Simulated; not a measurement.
# CdF2 (fluorite (111) film, 3 layers): band gap by G0W0 on LDA

How far does one-shot GW move the LDA gap of CdF2 (fluorite (111) film, 3 layers)?

Program: an electronic-structure code. Level of theory: LDA, then G0W0 on it, plane waves, PAW. Results are calculated unless marked as measured.

## 1. The starting structure

The cell holds 9 atoms: 6 F and 3 Cd. Cell: a = 3.810 Å, b = 3.810 Å, c = 42.800 Å, α = 90.0°, β = 90.0°, γ = 120.0°. It derives from CdF2. Vacuum lies along c.

The start is a generated structure, not a measured one. The default PAW set here is soft_2. Its files were made with PBE. The Coulomb interaction is cut off across the vacuum.

## 2. Relaxation

Gaps follow bond lengths, so the structure is brought to rest first.

This step: DFT, LDA, plane waves, PAW.

Contents of input.yaml:

```yaml
crystal:
  lattice:
    - [3.809891337, 0.0, 0.0]
    - [-1.9049456685, 3.2994626835, 0.0]
    - [0.0, 0.0, 42.8]
  atoms:
    - { symbol: F, position: [0.6666666667, 0.3333333333, 0.5545110382] }
    - { symbol: Cd, position: [0.0, 0.0, 0.5726813843] }
    - { symbol: F, position: [0.3333333333, 0.6666666667, 0.5908517305] }
    - { symbol: F, position: [0.3333333333, 0.6666666667, 0.4818296539] }
    - { symbol: Cd, position: [0.6666666667, 0.3333333333, 0.5] }
    - { symbol: F, position: [0.0, 0.0, 0.5181703461] }
    - { symbol: F, position: [0.0, 0.0, 0.4091482695] }
    - { symbol: Cd, position: [0.3333333333, 0.6666666667, 0.4273186157] }
    - { symbol: F, position: [0.6666666667, 0.3333333333, 0.4454889618] }
  periodic: [true, true, false]
kpoints:
  mp_grid: { grid: [6, 6, 1] }
hamiltonian:
  xc: lda
scf:
  occupations: { method: fermi_dirac, width: 0.02 }
relax:
  f_tol: 0.02
  max_steps: 100
```

Started as:

```console
dft run input.yaml --threads 8 --pin off --max-ram 17510MiB --backend cpu --events-out ev --progress --plain --runs-dir out
```

Numbers of over 12 decimals in the logs are rounded to 6 here.

Output:

```text
Engine: dft, aarch64-unknown-linux-gnu
Pseudopotentials: kind: paw
Pseudopotential: F, paw, valence charge 7, recommended cutoff 420 eV (normal), F.paw
Pseudopotential: Cd, paw, valence charge 20, recommended cutoff 420 eV (normal), Cd.paw
Functional definition: SPW92
  exchange = slater_x
  correlation = pw_c
Crystal: 9 atoms, lattice volume = 538.021 Å³
Basis set: ecut = 420 eV, 10523 PW (Γ)
Bands: 62, of which v1, the nominal top of the filled ones, is band 51 counted from 1 (50 counted from 0)
Symmetry: 12 space group operations
Space group: P-3m1 (ITA 164), of the structure as read, at distance tolerance 8.1e-5 Å
k-points: 7 of 36
Non-local potential: F, projectors of the file, l = 0: 2, l = 1: 2, l = 2: 1
Non-local potential: Cd, projectors of the file, l = 0: 3, l = 1: 2, l = 2: 2, l = 3: 1
PAW form: soft (Blöchl's): semilocal exchange-correlation on the pseudo side does not see the compensation charge
PAW frozen core: F, regenerated for the run's functional, and the local potential with it (the file was generated under x = pbe(κ = 0.804, μ = 0.219515), c = pbe(β = 0.066725))
PAW frozen core: Cd, regenerated for the run's functional, and the local potential with it (the file was generated under x = pbe(κ = 0.804, μ = 0.219515), c = pbe(β = 0.066725))
PAW one-centre angular grid: F, 110 points (default); XC on 64 Gauss nodes
PAW one-centre angular grid: Cd, 590 points (default); XC on 64 Gauss nodes
Initial density: superposition of atomic densities (neutral atoms: chi_scale 0, normalization atom), corrected by the library's trained network
Initial wavefunctions: pseudopotential atomic-orbital guess
Functional: x = slater, c = lda
SCF iter   1: F=—  HF=-29118.152408 eV  |F-HF|=—  |Δ(HF+E_count)|=         —  Δρ=1.06e-2  dr2=4.35e-1  ethr=1.77e-3  ⟨swp⟩=12.1  Hψ=2533  notcnv=0  defer=2
preconditioner: auto → Resta (q_TF=auto, 2.068 Å⁻¹)  ε∞=2.0  [insulator: Δε(μ)=2.794 eV  Ē_g=14.246 eV  σ=0.020 eV  W_gap=1.00  n_scr=94 (ndim 8)  ℏωp=14.1 eV  f_vac=0.767  D(μ)=0.00/eV (n_scr^D=0)  ε∞_Penn≈2.0  vacuum switching on, ρ_ref=1.5e-2 e/Å³]
SCF iter   2: F=—  HF=-29118.036740 eV  |F-HF|=—  |Δ(HF+E_count)|=   1.16e-1  Δρ=4.38e-3  dr2=4.44e-2  ethr=4.26e-4  ⟨swp⟩=3.3  Hψ=912  notcnv=0  defer=25
SCF iter   3: F=—  HF=-29118.022431 eV  |F-HF|=—  |Δ(HF+E_count)|=   1.43e-2  Δρ=1.05e-3  dr2=4.12e-3  ethr=4.35e-5  ⟨swp⟩=3.0  Hψ=939  notcnv=0  defer=25
SCF iter   4: F=—  HF=-29118.021755 eV  |F-HF|=—  |Δ(HF+E_count)|=   6.76e-4  Δρ=3.95e-4  dr2=4.28e-4  ethr=4.04e-6  ⟨swp⟩=3.1  Hψ=878  notcnv=0  defer=25
SCF iter   5: F=—  HF=-29118.021742 eV  |F-HF|=—  |Δ(HF+E_count)|=   1.32e-5  Δρ=2.06e-4  dr2=1.39e-4  ethr=4.19e-7  ⟨swp⟩=2.9  Hψ=821  notcnv=0  defer=25
SCF iter   6: F=-29118.021717 eV  HF=-29118.021716 eV  |F-HF|=5.80e-7  |Δ(HF+E_count)|=   2.58e-5  Δρ=2.28e-5  dr2=1.77e-6  ethr=9.80e-9  ⟨swp⟩=5.0  Hψ=2310  notcnv=0
SCF 1 converged in 6 iterations: F = -29118.021717 eV  dr2 = 1.77e-6
  greatest PAW one-centre occupation: 1.000 electrons in one spin orbital (limit 2), on the Cd atom at site 7 (counted from 0), in its partial waves of l = 0
relax step   1: F+E_penalty+E_count = -29118.02171705 eV  Δ(F+E_penalty+E_count) = +0.000e0 eV  max|allowed force component| = 2.281e-1 eV/Å  Δτ_max = 0.0000 Å  (6 SCF iters, dr2 threshold 1.00e-5 eV, accepted)
[...]
relax step   2: F+E_penalty+E_count = -29118.08405833 eV  Δ(F+E_penalty+E_count) = -6.234e-2 eV  max|allowed force component| = 1.213e-1 eV/Å  Δτ_max = 0.1590 Å  (7 SCF iters, dr2 threshold 3.25e-6 eV, accepted)
[...]
relax step   3: F+E_penalty+E_count = -29118.08941605 eV  Δ(F+E_penalty+E_count) = -5.358e-3 eV  max|allowed force component| = 3.466e-2 eV/Å  Δτ_max = 0.0230 Å  (6 SCF iters, dr2 threshold 9.19e-7 eV, accepted)
[...]
relax step   4: F+E_penalty+E_count = -29118.08973144 eV  Δ(F+E_penalty+E_count) = -3.154e-4 eV  max|allowed force component| = 1.759e-2 eV/Å  Δτ_max = 0.0061 Å  (5 SCF iters, accepted)
SCF converged after 5 iterations
Free energy (F): -29118.089731 eV
Harris-Foulkes:  -29118.089732 eV  (|F-HF|=5.94e-8)
Internal energy: -29118.089731 eV  (E = F + TS)
E sigma→0 (E₀):  -29118.089731 eV
Fermi energy:    -6.763945 eV
--- Per-component energies (eV) ---
  E_band       = -2940.503827
  E_kinetic    = 2743.031435
  E_local      = -596989.663423  (includes V_loc(G=0)·N_el)
  E_nonlocal   = 587.622745
  E_hartree    = 297010.754919
  E_xc         = -988.541758
  E_vxc        = -1262.183152  (∫ρ·V_xc dr)
  E_paw        = -12976.096593  (= ΣΔE_a)
  E_vpaw       = -2040.852402  (= ΣTr[D̂ρ^β])
  E_aug_tail   = 0.012183  (compensation charges beyond the density's cutoff)
  E_ewald      = 281491.811545
  E_core_change = 2.979217  (= ΣΔE_core)
  E_smearing   = -0.000000  (= −TS)
  E_closure    = -0.000000  (closes the sum)
  Σ components = -29118.089731   (vs F -29118.089731, Δ=0.00e0)
--- Forces (eV/Å), atoms counted from 1 ---
  atom   1  F      0.00000000     0.00000000     0.00632139
  atom   2  Cd     0.00000000    -0.00000000    -0.01759463
  atom   3  F     -0.00000000    -0.00000000     0.00982855
  atom   4  F      0.00000000     0.00000000    -0.00287217
  atom   5  Cd    -0.00000000    -0.00000000     0.00000000
  atom   6  F      0.00000000    -0.00000000     0.00287217
  atom   7  F      0.00000000     0.00000000    -0.00982855
  atom   8  Cd     0.00000000     0.00000000     0.01759463
  atom   9  F     -0.00000000    -0.00000000    -0.00632139
  max |Σ_I F_I| component: 5.78e-18 eV/Å
--- Relaxed structure (4 steps of the walk, 4 accepted, 0 SCFs on fresh bases) ---
  F+E_penalty+E_count = -29118.08973144 eV   max|allowed force component| = 1.759e-2 eV/Å
  cell:  # Å, volume = 538.0214 Å³
    - [3.809891, 0.0, 0.0]
    - [-1.904946, 3.299463, 0.0]
    - [0.0, 0.0, 42.8]
  atoms:
    - { symbol: F, position: [0.666667, 0.333333, 0.552879] }
    - { symbol: Cd, position: [-2.3045554524492606e-18, 0, 0.569910] }
    - { symbol: F, position: [0.333333, 0.666667, 0.586735] }
    - { symbol: F, position: [0.333333, 0.666667, 0.482948] }
    - { symbol: Cd, position: [0.666667, 0.333333, 0.500000] }
    - { symbol: F, position: [-9.300259685909745e-19, 0, 0.517052] }
    - { symbol: F, position: [3.422873252467023e-18, 0, 0.413265] }
    - { symbol: Cd, position: [0.333333, 0.666667, 0.430090] }
    - { symbol: F, position: [0.666667, 0.333333, 0.447121] }
```

Elapsed: 6 s, on 8 threads of Arm Neoverse V1, shared host; peak memory 1.2 GiB; 44 s of CPU time.

Relaxation path:

```csv
step,energy less that of the first step (eV),largest force component (eV/Å)
1,0.0000,0.2281
2,-0.0623,0.1212
3,-0.0677,0.0347
4,-0.0680,0.0176
```

Forces are held to the 12 operations that the run works with; a distortion that breaks them can't arise in this run.

The atoms that moved most (Å):

```csv
atom,dx,dy,dz,length
F7,0.000,0.000,0.176,0.176
F3,0.000,0.000,-0.176,0.176
Cd8,0.000,0.000,0.119,0.119
Cd2,0.000,0.000,-0.119,0.119
F9,0.000,0.000,0.070,0.070
F1,0.000,0.000,-0.070,0.070
F4,0.000,0.000,0.048,0.048
F6,0.000,0.000,-0.048,0.048
```

## 3. Bands along the symmetry lines

The cheap functional maps the bands first; the places of the edges decide which points the dearer methods must see.

The cell differs from the one that the last finished run ended in (c 42.800 → 38.000 Å).

Contents of input.yaml:

```yaml
crystal:
  lattice:
    - [3.809891337, 0.0, 0.0]
    - [-1.9049456685, 3.2994626835, 0.0]
    - [0.0, 0.0, 38.0]
  atoms:
    - { symbol: F, position: [0.6666666667, 0.3333333333, 0.5595581677] }
    - { symbol: Cd, position: [0.0, 0.0, 0.5787404475] }
    - { symbol: F, position: [0.3333333333, 0.6666666667, 0.5976911257] }
    - { symbol: F, position: [0.3333333333, 0.6666666667, 0.4807942624] }
    - { symbol: Cd, position: [0.6666666667, 0.3333333333, 0.5] }
    - { symbol: F, position: [0.0, 0.0, 0.5192057376] }
    - { symbol: F, position: [0.0, 0.0, 0.4023088743] }
    - { symbol: Cd, position: [0.3333333333, 0.6666666667, 0.4212595525] }
    - { symbol: F, position: [0.6666666667, 0.3333333333, 0.4404418323] }
  periodic: [true, true, false]
kpoints:
  mp_grid: { grid: [6, 6, 1] }
  band_path:
    path:
      - [0, 0, 0]
      - [0.5, 0, 0]
      - [0.3333333333333, 0.3333333333333, 0]
      - [0, 0, 0]
    npoints: 10
hamiltonian:
  xc: lda
scf:
  occupations: { method: fermi_dirac, width: 0.02 }
  n_extra_bands: 7
output:
  eigenvalues: true
  forces: true
  stress: true
  write_density: true
  write_potential: true
  elf: true
  volumetric_format: npy
```

Output:

```text
[...]
Crystal: 9 atoms, lattice volume = 477.683 Å³
Basis set: ecut = 420 eV, 9343 PW (Γ)
Bands: 58, of which v1, the nominal top of the filled ones, is band 51 counted from 1 (50 counted from 0)
Symmetry: 12 space group operations
[...]
k-points: 7 of 36
[...]
SCF iter   1: F=—  HF=-29118.216558 eV  |F-HF|=—  |Δ(HF+E_count)|=         —  Δρ=1.10e-2  dr2=4.16e-1  ethr=1.77e-3  ⟨swp⟩=12.9  Hψ=2355  notcnv=0  defer=1
[...]
SCF iter   8: F=-29118.089818 eV  HF=-29118.089818 eV  |F-HF|=8.84e-9  |Δ(HF+E_count)|=   5.36e-8  Δρ=3.45e-6  dr2=4.66e-8  ethr=9.80e-11  ⟨swp⟩=22.9  Hψ=4366  notcnv=0
SCF 1 converged in 8 iterations: F = -29118.089818 eV  dr2 = 4.66e-8
[...]
NSCF: frozen V_eff on 31 k-points
WARN: The output density's exchange-correlation potential varies sharply where the density is thin. Do not read a vacuum level from v_tot or v_xc, or from such a field of the output density. On a cell that repeats whose density bears no net charge and no dipole along the vacuum's axis use v_es (v_loc + v_h of the components); under efield.dipole_correction with no amplitude use v_es + v_field, which holds any externa [...]
SCF converged after 8 iterations
Free energy (F): -29118.089818 eV
[...]
Internal energy: -29118.089818 eV  (E = F + TS)
E sigma→0 (E₀):  -29118.089818 eV
Fermi energy:    -6.764098 eV
[...]
--- Forces (eV/Å), atoms counted from 1 ---
  atom   1  F      0.00000000     0.00000000     0.00623363
  atom   2  Cd     0.00000000    -0.00000000    -0.01747687
  atom   3  F      0.00000000    -0.00000000     0.01006634
  atom   4  F      0.00000000     0.00000000    -0.00268679
  atom   5  Cd     0.00000000    -0.00000000     0.00000000
  atom   6  F     -0.00000000    -0.00000000     0.00268679
  atom   7  F     -0.00000000     0.00000000    -0.01006634
  atom   8  Cd     0.00000000     0.00000000     0.01747687
  atom   9  F      0.00000000    -0.00000000    -0.00623363
  max |Σ_I F_I| component: 3.47e-18 eV/Å
--- 2D stress c σ (N/m, compression-positive) ---
       -6.873420      -0.000000       0.000000
        0.000000      -6.873420       0.000000
        0.000000       0.000000       0.000000
  P = ½ c Tr σ = -6.8734 N/m
--- Band table (eV; the first three rows and the last of 7) ---
  k-point 0: bands = [... 47 lower, -8.6597, -8.6597, -8.6419, -8.6419, -5.2258, -4.4143, -2.7075, -0.4624 (-0.4637°), ... 3 higher]
  k-point 1: bands = [... 47 lower, -8.7307, -8.6694, -8.5930, -8.5758, -4.4120, -3.8168, -2.3334, -0.1171 (-0.1181°), ... 3 higher]
  k-point 2: bands = [... 47 lower, -8.6297, -8.6132, -8.4711, -8.4413, -2.7764, -2.4885, -1.4059, 0.7769 (0.7767°), ... 3 higher]
  k-point 6: bands = [... 47 lower, -8.7468, -8.5786, -8.5786, -8.3985, -1.3163, -1.3163, -0.5326, 1.7067, ... 3 higher]
  ° read free of the cell's end (the report's vacuum.weakly_bound_levels)
```

Wall time 6 s (8 threads); peak memory 1.4 GiB.

Numbers from this step:

```
filled bands                    : 51
gap                             : 3.123 eV
valence top at                  : k = (0.233, 0.233, 0.000)
conduction bottom at            : Γ
least direct gap                : 3.416 eV
cell height                     : 38 Å
thickness between outer atoms   : 7.425 Å
ionisation potential (top face) : 8.348 eV
electron affinity (top face)    : 5.225 eV
```

The gap is indirect, with the least direct gap 0.29 eV higher.

The electronic bands at the labelled points (eV, zero at the top of the highest nominally filled band):

```csv
point,band 48,band 49,band 50,band 51,band 52,band 53,band 54,band 55
Γ,-0.31,-0.31,-0.29,-0.29,3.12,3.93,5.64,7.89
halfway,-0.33,-0.31,-0.18,-0.16,4.72,5.16,6.44,8.64
M,-0.23,-0.19,-0.06,-0.03,6.73,6.74,7.53,9.03
halfway,-0.30,-0.24,-0.17,-0.01,6.86,6.86,7.66,9.33
K,-0.40,-0.23,-0.23,-0.05,7.03,7.03,7.82,10.06
halfway,-0.40,-0.39,-0.20,-0.09,5.12,5.49,6.68,8.90
Γ,-0.31,-0.31,-0.29,-0.29,3.12,3.93,5.64,7.89
```

Valence density in the ca plane at fractional y = 0.000, with atoms of Cd and F within 0.2 Å of it. It is the smooth field of the valence electrons, not physical close to the nuclei.

Ten steps, logarithmic in the rise over the least value, from '0' (0 e/Å³) to '9' (22 e/Å³), each cell a mean:
```
00000000000000000013676310000003676423799630
00000000000000000001343100000001343212466410
00000000000000000000111100000001111001122100
00000000000000000000001111000111100000111100
00000000000000000000001111101111100001100100
00000000000000000000001111101111100000100100
00000000000000000000011110000011110000111100
00000000000000000001222100000001222101343210
00000000000000000002564200000002465313687520
00000000000000000014787310000013687424899730
```
Columns run along c (16.0 Å, from fractional 0.20 to 0.62 of the cell), rows up along a (3.8 Å). Atoms in or near the plane, at fractional coordinates: Cd at (0.58, 0.00), F at (0.52, 0.00), F at (0.40, 0.00).

ELF in the ca plane at fractional y = 0.000, with atoms of Cd and F within 0.2 Å of it. It is the smooth field of the valence electrons, not physical close to the nuclei.

Ten even steps from '0' (0.00) to '9' (0.85), each cell a mean:
```
00000000000000000269979830000027978723688531
00000000000000000147887410000003798511455310
00000000000000000012331000000000132100111100
00000000000000000000000000000000000001000111
00000000000000000000001101101101100022100232
00000000000000000000001101000101100012100122
00000000000000000001110000000000010000000010
00000000000000000125664100000001466201233210
00000000000000000258999620000016999612576421
00000000000000000369868840000038968823699631
```
Columns run along c (16.0 Å, from fractional 0.20 to 0.62 of the cell), rows up along a (3.8 Å). Atoms in or near the plane, at fractional coordinates: Cd at (0.58, 0.00), F at (0.52, 0.00), F at (0.40, 0.00).

(Continued in part 2 of 2.)

[Paths, hosts, dates, memory and timing lines, banners, echoed tables and standing remarks are left out of the program output.]

[Logs are printed without paths, hosts, clocks, repeated set-up lines and the standing remarks that a program may print on its own settings, such as how far it seeks lower states.]

[Runs of the session that timed out or met a known fault of the program may be left out.]

[Cells called generated may have been cut or substituted from an entry of the Crystallography Open Database or the Materials Project.]

[Hosts, paths, dates, database ids (printed as entryN), source tags and the programs' standing remarks are cut or masked in the printed files.]
